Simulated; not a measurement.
## Doping CoSi2 (Fm-3m) with electrons and holes

Aim: follow the density of states, λ and the resistivity of CoSi2 (Fm-3m) as electrons are added or removed on a uniform background.

Calculated with an electronic-structure code; DFT PBE, scalar-relativistic, plane waves, PAW; PAW set soft_1.

### 1. The starting structure

The structure is cubic, space group Fm-3m (No. 225). The conventional cell has a = 5.356 Å, b = 5.356 Å, c = 5.356 Å, α = 90.00°, β = 90.00°, γ = 90.00°. Nearest to Co lie 8 Si at 2.32 Å. Nearest to Si lie 4 Co at 2.32 Å. Farther neighbours are not listed.

### 2. Relaxation

The structure is brought to rest under this functional.

input.yaml

```yaml
crystal:
  lattice:
    - [0.0, 2.678, 2.678]
    - [2.678, 0.0, 2.678]
    - [2.678, 2.678, 0.0]
  atoms:
    - { symbol: Co, position: [0.0, 0.0, 0.0] }
    - { symbol: Si, position: [0.25, 0.25, 0.25] }
    - { symbol: Si, position: [0.75, 0.75, 0.75] }
kpoints:
  mp_grid: { grid: [10, 10, 10] }
hamiltonian:
  xc: pbe
  pseudopotentials: { kind: paw, paw: { folder: soft_1 } }
scf:
  occupations: { method: gaussian, width: 0.1 }
output:
  forces: true
  stress: true
  eigenvalues: true
  write_density: true
  write_potential: true
  elf: true
  volumetric_format: npy
relax:
  adjacent_minimum: "off"
  f_tol: 0.005
  max_steps: 80
  cell: { stress_tol: 0.05 }
```

The run is started by

```
$ dft run input.yaml --threads 4 --pin off --max-ram 12288MiB --backend cpu --events-out ev --progress --plain --runs-dir out
```

Numbers of over 12 decimals in the logs are rounded to 6 here.

What it wrote:

```text
[the first part of the log is left out]
  E_vxc        = -219.913537  (∫ρ·V_xc dr)
  E_paw        = -2597.004965  (= ΣΔE_a)
  E_vpaw       = -562.825199  (= ΣTr[D̂ρ^β])
  E_aug_tail   = 0.000041  (compensation charges beyond the density's cutoff)
  E_ewald      = -2316.655552
  E_smearing   = -0.003741  (= −TS)
  E_closure    = 0.000000  (closes the sum)
  Σ components = -6399.181102   (vs F -6399.181102, Δ=0.00e0)
--- Forces (eV/Å), atoms counted from 1 ---
  atom   1  Co    -0.00000000    -0.00000000     0.00000000
  atom   2  Si     0.00000000     0.00000000     0.00000000
  atom   3  Si    -0.00000000    -0.00000000    -0.00000000
  max |Σ_I F_I| component: 1.85e-17 eV/Å
--- Stress (GPa, compression-positive) ---
        0.000330      -0.000000       0.000000
       -0.000000       0.000330      -0.000000
        0.000000      -0.000000       0.000330
  P = ⅓ Tr σ = 0.0003 GPa (0.003 kbar)
--- Band table (eV; the first three rows and the last of 47) ---
  k-point 0: bands = ["-81.9166", "-45.2352", "-45.2352", "-45.2352", "-0.2832", "8.7579", "8.7579", "8.7579", "10.9354", "10.9354", "13.5666", "16.2553", "16.2553", "16.2553", "16.2692", "16.2692", "16.2692"]
  k-point 1: bands = ["-81.9166", "-45.2354", "-45.2352", "-45.2352", "-0.1316", "8.3835", "8.8117", "8.8117", "10.8908", "10.8908", "13.6371", "14.6498", "15.3661", "15.3661", "17.1558", "17.1558", "18.0592"]
  k-point 2: bands = ["-81.9165", "-45.2361", "-45.2353", "-45.2353", "0.3189", "7.4266", "8.9534", "8.9534", "10.8086", "10.8086", "12.5725", "14.4798", "14.4798", "14.7889", "16.9908", "16.9908", "17.6677"]
  k-point 46: bands = ["-81.9164", "-45.2372", "-45.2367", "-45.2362", "4.3951", "5.1046", "6.3944", "7.3120", "10.3052", "10.7002", "10.8896", "11.3837", "12.1040", "15.6901", "17.3905", "17.8609", "20.3983"]
--- Relaxed structure (3 steps of the walk, 3 accepted, 1 SCFs on fresh bases) ---
  F+E_penalty+E_count = -6399.18110206 eV   max|allowed force component| = 1.488e-16 eV/Å   (the final SCF, on the basis selected at the relaxed cell)
  cell:  # Å, volume = 38.5027 Å³
    - [0, 2.680116, 2.680116]
    - [2.680116, 0, 2.680116]
    - [2.680116, 2.680116, 0]
  atoms:
    - { symbol: Co, position: [0, 0, 0] }
    - { symbol: Si, position: [0.25, 0.25, 0.25] }
    - { symbol: Si, position: [0.750000, 0.750000, 0.750000] }
```

It took 2.3 s on 4 threads of Arm Neoverse V2, shared host; peak memory 0.41 GiB.

This run has no spin polarisation, although Co can carry a moment.

Little changed from the start: no atom moved by 0.005 Å and no cell edge by 0.1 %.

Numbers from this step:

| Quantity | Value |
| --- | --- |
| pressure | 3.30e-4 GPa |
| volume per atom | 12.83 Å³/atom |
| metallic on mesh | yes |
| gap on the k-mesh | 0 eV |

ELF in the ac plane of a cell with a along [110], b along [-110] and c along [001] of the cube at fractional y = 0.000, with atoms of Co and Si within 0.2 Å of it. It is the smooth field of the valence electrons, not physical close to the nuclei.

Values, 8 rows by 16 columns, each cell a mean:
```
0.44 0.27 0.48 0.66 0.64 0.58 0.31 0.39 0.44 0.27 0.48 0.66 0.64 0.58 0.31 0.39
0.25 0.44 0.64 0.43 0.40 0.58 0.55 0.29 0.25 0.44 0.64 0.43 0.40 0.58 0.55 0.29
0.18 0.32 0.41 0.37 0.38 0.40 0.38 0.21 0.18 0.32 0.41 0.37 0.38 0.40 0.38 0.21
0.03 0.10 0.34 0.59 0.63 0.44 0.17 0.04 0.03 0.10 0.34 0.59 0.63 0.44 0.17 0.04
0.05 0.13 0.36 0.57 0.60 0.44 0.19 0.06 0.05 0.13 0.36 0.57 0.60 0.44 0.19 0.06
0.23 0.39 0.47 0.34 0.35 0.40 0.46 0.27 0.23 0.39 0.47 0.34 0.35 0.40 0.46 0.27
0.25 0.39 0.64 0.50 0.44 0.64 0.50 0.26 0.25 0.39 0.64 0.50 0.44 0.64 0.50 0.26
0.56 0.30 0.41 0.64 0.66 0.53 0.26 0.46 0.56 0.30 0.41 0.64 0.66 0.53 0.26 0.46
```
Columns run along a (7.6 Å), rows up along c (5.4 Å), edges of the conventional cell, whose origin can differ from the input's. Atoms in or near the plane, at fractional coordinates: Co at (0.00, 0.00), Co at (0.50, 0.00), Si at (0.25, 0.25), Si at (0.75, 0.25), Si at (0.25, 0.75), Si at (0.75, 0.75).

Valence density in the ac plane of a cell with a along [110], b along [-110] and c along [001] of the cube at fractional y = 0.000, with atoms of Co and Si within 0.2 Å of it. It is the smooth field of the valence electrons, not physical close to the nuclei.

Ten steps, logarithmic in the rise over the least value, from '0' (0 e/Å³) to '9' (38 e/Å³), each cell a mean:
```
862111112698411111148
431111111344211111124
111110111111111001111
001100011000111001100
000111110000001111000
000011100000001111000
000011100000000110000
000011100000000110000
000011100000001111000
000100010000011001100
011100011101111001111
211111111222111111112
642111112466311111136
972111113798411111159
```
Columns run along a (7.6 Å), rows up along c (5.4 Å), edges of the conventional cell, whose origin can differ from the input's. Atoms in or near the plane, at fractional coordinates: Co at (0.00, 0.00), Co at (0.50, 0.00), Si at (0.25, 0.25), Si at (0.75, 0.25), Si at (0.25, 0.75), Si at (0.75, 0.75).

Electrostatic potential energy in the ac plane of a cell with a along [110], b along [-110] and c along [001] of the cube at fractional y = 0.000, with atoms of Co and Si within 0.2 Å of it. With pseudopotentials it is smooth inside the atoms' cores, unlike the true potential.

Ten even steps from '0' (-32 eV) to '9' (16 eV), each cell a mean:
```
005888885000278888720
247743477423686336863
888424248888862332788
998337338999962662699
998522258999973223799
999865689999997567999
999998999999999889999
999988899999998888999
999743479999985336899
998424248999972332799
998337348999862662699
678522258766873223786
026865686201487567840
005888884000279889710
```
Columns run along a (7.6 Å; values clipped at the 3rd and 97th percentile), rows up along c (5.4 Å), edges of the conventional cell, whose origin can differ from the input's. Atoms in or near the plane, at fractional coordinates: Co at (0.00, 0.00), Co at (0.50, 0.00), Si at (0.25, 0.25), Si at (0.75, 0.25), Si at (0.25, 0.75), Si at (0.75, 0.75).

The largest force is now zero by symmetry and the largest stress component 3.3e-4 GPa, small enough for phonons.

### 3. Coupling and resistivity: q 2×2×2, k 8×8×8, scattering 12×12×12

Phonons, couplings and the Boltzmann equation in one run.

input.yaml

```yaml
crystal:
  lattice:
    - [0.0, 2.6801164604, 2.6801164604]
    - [2.6801164604, 0.0, 2.6801164604]
    - [2.6801164604, 2.6801164604, 0.0]
  atoms:
    - { symbol: Co, position: [0.0, 0.0, 0.0] }
    - { symbol: Si, position: [0.25, 0.25, 0.25] }
    - { symbol: Si, position: [0.75, 0.75, 0.75] }
kpoints:
  mp_grid: { grid: [8, 8, 8] }
hamiltonian:
  xc: pbe
  pseudopotentials: { kind: paw, paw: { folder: soft_1 } }
scf:
  occupations: { method: methfessel_paxton, width: 0.2 }
output:
  eigenvalues: true
phonons:
  method: dfpt
  qmesh: [2, 2, 2]
  temperatures: { t_max: 1000, t_step: 50 }
  qpath:
    path:
      - [[0.0, 0.0, 0.0], [0.5, 0.0, 0.5], [0.625, 0.25, 0.625]]
      - [[0.375, 0.375, 0.75], [0.0, 0.0, 0.0], [0.5, 0.5, 0.5], [0.5, 0.25, 0.75], [0.5, 0.0, 0.5]]
    npoints: 10
  electrical_resistivity:
    mesh: [12, 12, 12]
    temperatures: [20.0, 50.0, 77.0, 100.0, 150.0, 200.0, 300.0, 400.0, 600.0, 800.0]
```

What it wrote:

```text
[...]
Crystal: 3 atoms, lattice volume = 38.503 Å³
Basis set: ecut = 420 eV, 749 PW (Γ), exchange–correlation on 54×54×54 points (8 copies of the dense FFT grid, shifted against one another)
Bands: 17, of which v1, the nominal top of the filled ones, is band 13 counted from 1 (12 counted from 0)
Symmetry: 48 space group operations
k-points: 29 of 512
[...]
SCF iter   1: F=—  HF=-6400.488530 eV  |F-HF|=—  |Δ(HF+E_count)|=         —  Δρ=1.50e-1  dr2=9.31e0  ethr=3.10e-3  ⟨swp⟩=5.2  Hψ=2494  notcnv=0
[...]
SCF iter  10: F=-6399.176481 eV  HF=-6399.176481 eV  |F-HF|=2.73e-12  |Δ(HF+E_count)|=  9.27e-10  S|Δr|=    0.00e0  Δρ=1.90e-7  dr2=6.13e-12  ethr=1.00e-12  ⟨swp⟩=6.2  Hψ=2748  notcnv=0
SCF 1 converged in 10 iterations: F = -6399.176481 eV  dr2 = 6.13e-12
[...]
phonons: the bands overlap, so this run is a metal and interpolates without the dipole-dipole term. If the crystal is really an insulator or semiconductor, its LO-TO splitting is missing
NSCF: frozen V_eff on 29 k-points
WARN: eigensolver did not converge in 7 slots of this pass, the one above among them; of largest residual over every band (k=1): 1 band(s) unlocked (lowest unlocked band 16, counted from 0; max residual 1.84e-4 eV among the unlocked bands, 1.84e-4 eV over every band); of lowest unlocked band (k=1): band 16
[...]
DFPT response loops at q = (0, 0, 0) (fractional): preconditioner auto → Kerker (q_TF=auto, 2.539 Å⁻¹) (partly filled bands, converged f_vac=0.000); β = 1.00, the filter's whole step (`scf.mixing.beta` (0.50) is not read by the response loops under this deck's `scf.mixing.preconditioner`; to damp them name `kerker` or `kerker_dos`, under which they read `scf.mixing.beta`, and type it under 1.00, their step now; both keys bind the ground state too); Broyden in place of MSR1
[...]
SCF iter   1: F=—  HF=-6400.488530 eV  |F-HF|=—  |Δ(HF+E_count)|=         —  Δρ=1.50e-1  dr2=9.31e0  ethr=3.10e-3  ⟨swp⟩=5.2  Hψ=2494  notcnv=0
[...]
SCF iter  10: F=-6399.176481 eV  HF=-6399.176481 eV  |F-HF|=2.73e-12  |Δ(HF+E_count)|=  9.27e-10  S|Δr|=    0.00e0  Δρ=1.89e-7  dr2=6.08e-12  ethr=1.00e-12  ⟨swp⟩=2.3  Hψ=1676  notcnv=0
SCF 2 converged in 10 iterations: F = -6399.176481 eV  dr2 = 6.08e-12
[...]
SCF converged after 10 iterations
Stability not checked: this state was not tested for a lower state beside it, because cold or Methfessel-Paxton smearing, or corrected tetrahedra, fill the levels in a way that the test cannot read (fill_not_monotonic; see scf.lower_state_search)
Free energy (F): -6399.176481 eV
[...]
Internal energy: -6399.177320 eV  (E = F + TS)
E sigma→0 (E₀):  -6399.176691 eV
Entropy (-TS):   0.000839 eV (0.280 meV/atom)
Fermi energy:    12.803171 eV
[...]
--- Band table (eV; the first three rows and the last of 29) ---
  k-point 0: bands = [... 9 lower, 10.9476, 13.5625, 16.2622, 16.2622, 16.2622, 16.2700, 16.2700, 16.2700]
  k-point 1: bands = [... 9 lower, 10.8814, 13.4980, 14.5093, 15.1510, 15.1510, 17.2609, 17.2609, 18.0791]
  k-point 2: bands = [... 9 lower, 10.8029, 11.9870, 14.0302, 14.0302, 15.0784, 16.7510, 16.7510, 17.4221]
  k-point 28: bands = [... 9 lower, 10.5512, 10.9031, 11.4019, 12.1727, 16.4632, 16.4632, 18.6684, 19.4394]
--- Phonons (Γ-DFPT): 2 representative perturbations + reference (Σ response iterations 8) ---
  ASR residual: 4.224e-5 → 0.000e0 eV/Å²; symmetrization residual: 2.026e-9 eV/Å²
  ASR residual per site (eV/Å²): 4.22e-5 1.33e-6 1.33e-6
  Γ frequencies (cm⁻¹): 0.00 0.00 0.00 307.83 307.83 307.83 328.71 328.71 328.71
--- Phonons (arbitrary-q DFPT): 3 irreducible q on the 2×2×2 mesh ---
  q = [0.0000, 0.0000, 0.0000] (star 1, of the zone-centre solve; hermiticity 3.54e-10, symmetrization 7.66e-14): 0.00 0.00 0.00 307.83 307.83 307.83 328.71 328.71 328.71
  q = [0.0000, 0.0000, -0.5000] (star 4, 2 solved perturbations on 150 of 512 k-point pairs; hermiticity 9.95e-9, symmetrization 2.02e-12): 111.86 111.86 296.42 308.73 308.73 336.67 351.51 351.51 353.32
  q = [0.0000, -0.5000, -0.5000] (star 3, 4 solved perturbations in 308 linear systems a pass and spin channel, the states on 95 of 512 k-point pairs; hermiticity 1.68e-8, symmetrization 4.15e-13): 176.94 176.94 258.78 267.75 267.75 280.62 350.54 373.03 373.03
  sum rule: each row above includes the acoustic sum rule's correction from the zone centre's row sums; it moved no ω² by more than (0.44 cm⁻¹)²
  mesh force constants: q→R imaginary residual 2.35e-17; ASR residual 4.224e-5 → 0.000e0 eV/Å²; symmetrization residual 1.066e-14 eV/Å²
  interpolated dispersion: 62 rows × 9 modes
  density of states and harmonic sums: on the 20×20×20 q-mesh, interpolated from the force constants of a 2×2×2 supercell (no non-analytic term)
  largest difference from the sums on the solved wave vectors: F 5.70e-2 eV, S 8.93e-5 and C_V 3.23e-5 eV/K
  zero-point energy: 0.154413 eV/cell   skipped modes (ω ≤ 0): 3   left out of the sums: 4.17e-5 of the cell's modes: C_V's classical limit lies that fraction below 3 k_B per atom; for a crystal, a wire or a layer, F and S can be off by more, and a phonons.interpolated_qmesh denser along its periods is the remedy for the sampling
--- Electrical resistivity: potentials and phonons of a 2×2×2 supercell ---
  scattering by harmonic phonons alone, with no dipole-dipole term; scattering by other electrons, impurities, surfaces and spin disorder is left out, and so is spin–orbit coupling
  the resistivity is that of a variational response, whose dependence on the energy is improved iteratively
  at the Fermi level of each mesh (of a tensor a third of its trace):
           mesh   spin    states/(eV spin)  plasma energy (eV)         λ      λ_tr    ħω_log (meV)
       12×12×12                     0.5239              6.1895    0.3998    0.3928          25.795
          6×6×6                     0.5381              5.9282    0.3959    0.3959          25.963
          3×3×3                     0.6130              6.0677    0.4591    0.4646          27.140
  resistivity on the deck's mesh, µΩ·cm:
     T (K)       trace/3  mesh converged            xx            yy            zz    lowest order   relaxation time
     20.00     2.8520e-3              no     2.8520e-3     2.8520e-3     2.8520e-3       5.7352e-3         7.9782e-3
     50.00     2.0454e-1              no     2.0454e-1     2.0454e-1     2.0454e-1       2.9692e-1         2.6809e-1
     77.00     8.0283e-1              no     8.0283e-1     8.0283e-1     8.0283e-1        1.0173e0         9.0694e-1
    100.00      1.5895e0              no      1.5895e0      1.5895e0      1.5895e0        1.8746e0          1.6960e0
    150.00      3.7778e0              no      3.7778e0      3.7778e0      3.7778e0        4.0971e0          3.8750e0
    200.00      6.1534e0              no      6.1534e0      6.1534e0      6.1534e0        6.4421e0          6.2631e0
    300.00      1.0786e1              no      1.0786e1      1.0786e1      1.0786e1        1.1046e1          1.0951e1
    400.00      1.5209e1              no      1.5209e1      1.5209e1      1.5209e1        1.5510e1          1.5434e1
    600.00      2.3749e1              no      2.3749e1      2.3749e1      2.3749e1        2.4261e1          2.4091e1
    800.00      3.2135e1              no      3.2135e1      3.2135e1      3.2135e1        3.3016e1          3.2583e1
  mean free path at 20 K (of a tensor a third of its trace): 35356 nm by what each carries, 33780 by the Fermi surface alone
  Hall coefficient in a weak field at 20 K (a third of the trace): 2.341e-10 m³/C (how far it moves between the two finest meshes is not known); by each state's relaxation time: 1.885e-10 m³/C; by a constant relaxation time: 2.314e-10 m³/C
[...]
the resistivity times a path that all electrons share, by the Fermi surface of the deck's mesh alone (a third of the trace): 9.634e-16 Ω·m²
  not converged in the mesh (the resistivity at 20 K by 3.73 %; the resistivity at 50 K by 7.09 %; the resistivity at 77 K by 7.50 %; the resistivity at 100 K by 7.54 %; the resistivity at 150 K by 7.90 %; the resistivity at 200 K by 8.24 %; the resistivity at 300 K by 8.51 %; the resistivity at 400 K by 8.52 %; the resistivity at 600 K by 8.37 %; the resistivity at 800 K by 8.21 %): between neighbouring meshes, the  [...]
  vibrations of 8 cells: unjudged by the run; compare a larger repeat
  the changes of the potential over all sites missed a rigid shift's by 0.00 % (the site terms' by 0.01 %)
  at the force constants' own smearing the fine mesh and the k-points of their solves give squared frequencies that differ by 10.8 % of the larger at the most, at (0, 0, 0)
```

Elapsed: 72 s, on 4 threads; peak memory 2.4 GiB.

The column dr2 measures how far the density is from self-consistency, as an energy; F and HF (Harris–Foulkes) agree once it is small.

This step gave:

```yaml
zero_point_energy: 0.1544 eV/cell
share_of_imaginary_modes_in_the_plain_interpolation_between_solved_wavevectors: 0
highest_frequency_solved_or_plainly_interpolated: 378.5 cm⁻¹
debye_temperature_second_moment: 537 K
resistivity_at_300_k: 10.79 μΩ cm
coupling_constant_lambda: 0.3998
density_of_states_at_the_fermi_level: 0.5239 states/eV a spin and cell
log_mean_phonon_energy_omega_log: 25.79 meV
transport_coupling_constant_lambda_tr: 0.3928, 0.3928, 0.3928 (xx, yy, zz)
drude_plasma_energy: 6.19, 6.19, 6.19 eV (xx, yy, zz)
resistivity_times_mean_free_path: 9.634, 9.634, 9.634 × 10⁻¹⁶ Ω m² (xx, yy, zz)
second_moment_phonon_energy_omega: 31.38 meV, from the broadened α²F curve
```

Solved on the 2×2×2 mesh alone; all other wavevectors are interpolated. The phonon branches at the labelled points (cm⁻¹):

```tsv
point	branch 1	branch 2	branch 3	branch 4	branch 5	branch 6	branch 7	branch 8	branch 9
Γ	0	0	0	308	308	308	329	329	329
halfway	119	119	192	290	296	296	350	359	359
X	177	177	259	268	268	281	350	373	373
halfway	172	191	254	262	270	297	351	372	372
U	160	220	233	270	276	320	349	368	370
jump to K	160	220	233	270	276	320	349	368	370
halfway	92	135	213	298	299	316	344	354	363
Γ	0	0	0	308	308	308	329	329	329
halfway	83	83	197	305	305	310	342	342	360
L	112	112	296	309	309	337	352	352	353
halfway	139	172	266	287	290	342	343	358	367
W	186	220	220	268	271	341	341	351	378
halfway	182	191	248	263	270	307	351	365	376
X	177	177	259	268	268	281	350	373	373
```

The phonon branches as a text plot (rows in cm⁻¹):

```
    371 |       *****************            **       ***********
    355 |    ************** ********       ** *******************
    339 |  ****            **   ******  ******  ************
    323 |**               *  ****   *****     **            *
    308 |****           **       ********************        **
    292 |    ****     **    *****               ********       *
    276 |       ****** ******                  *    ** **********
    260 |         *******                     *       **   ******
    244 |        *      ** ****                         *   **
    229 |                 *    *             *           * *
    213 |       *        ***    *                        ***
    197 |      *       **   *               *           *   **
    181 |           ***      **  *                     * ********
    166 |    **   **   ****    *           *          * *
    150 |        *         *      **                 * *
    134 |       *           *   *                   ***
    118 |   *  *             **           *     *****
    103 |    **                * *  *         **
     87 |  *                    * **     *  **
     71 |   *                    *         *
     55 |  *                      ****    *
     39 | *                         *   **
     24 | *                          *  *
      8 |*                            **
         Γ           X  U|K            Γ         L        W     X
```

The Eliashberg function α²F has structure finer than the step of the table below, so its rows give means over 1 meV, whole bins alone (the curve runs from 0.188 to 48.0 meV). Peaks (meV: height): α²F 21.3: 0.154, 37.8: 0.347, 45.3: 0.980; α²F tr 19.4: 0.186, 33.7: 0.297, 45.3: 0.970.

Table of Eliashberg function α²F by phonon energy; means over each step:

```tsv
phonon energy (meV)	α²F	α²F tr
2	6.5e-5	0
3	3.1e-4	4.9e-5
4	0.00111	2.3e-4
5	0.00292	7.1e-4
6	0.00492	0.00137
7	0.00776	0.00244
8	0.0121	0.00416
9	0.0186	0.00706
10	0.0262	0.0112
11	0.0351	0.0171
12	0.0470	0.0269
13	0.0593	0.0403
14	0.0789	0.0643
15	0.101	0.0949
16	0.115	0.119
17	0.128	0.142
18	0.138	0.162
19	0.145	0.179
20	0.144	0.180
21	0.146	0.178
22	0.102	0.123
23	0.0798	0.0954
24	0.0773	0.0913
25	0.0717	0.0855
26	0.0668	0.0809
27	0.0396	0.0470
28	0.0246	0.0283
29	0.0381	0.0504
30	0.0774	0.109
31	0.0913	0.128
32	0.0758	0.105
33	0.145	0.190
34	0.224	0.266
35	0.225	0.229
36	0.246	0.224
37	0.280	0.231
38	0.277	0.207
39	0.235	0.154
40	0.155	0.102
41	0.0728	0.0826
42	0.0816	0.0680
43	0.178	0.153
44	0.274	0.251
45	0.652	0.642
46	0.505	0.475
47	0.213	0.220
```

Resistivity, by row:

```tsv
T (K)	ρ_xx (μΩ cm)	ρ_yy	ρ_zz	ρ by Ziman's lowest order, mean	ρ by relaxation times, mean	within 2 % of the coarser mesh
20	0.002852	0.002852	0.002852	0.005735	0.007978	no
50	0.2045	0.2045	0.2045	0.2969	0.2681	no
77	0.8028	0.8028	0.8028	1.017	0.9069	no
100	1.59	1.59	1.59	1.875	1.696	no
150	3.778	3.778	3.778	4.097	3.875	no
200	6.153	6.153	6.153	6.442	6.263	no
300	10.79	10.79	10.79	11.05	10.95	no
400	15.21	15.21	15.21	15.51	15.43	no
600	23.75	23.75	23.75	24.26	24.09	no
800	32.14	32.14	32.14	33.02	32.58	no
```

(Continued in part 2 of 4.)

[Logs are printed without paths, hosts, clocks, repeated set-up lines and the standing remarks that a program may print on its own settings, such as how far it seeks lower states.]

[Hosts, paths, dates, database ids (printed as entryN), source tags and the programs' standing remarks are cut or masked in the printed files.]
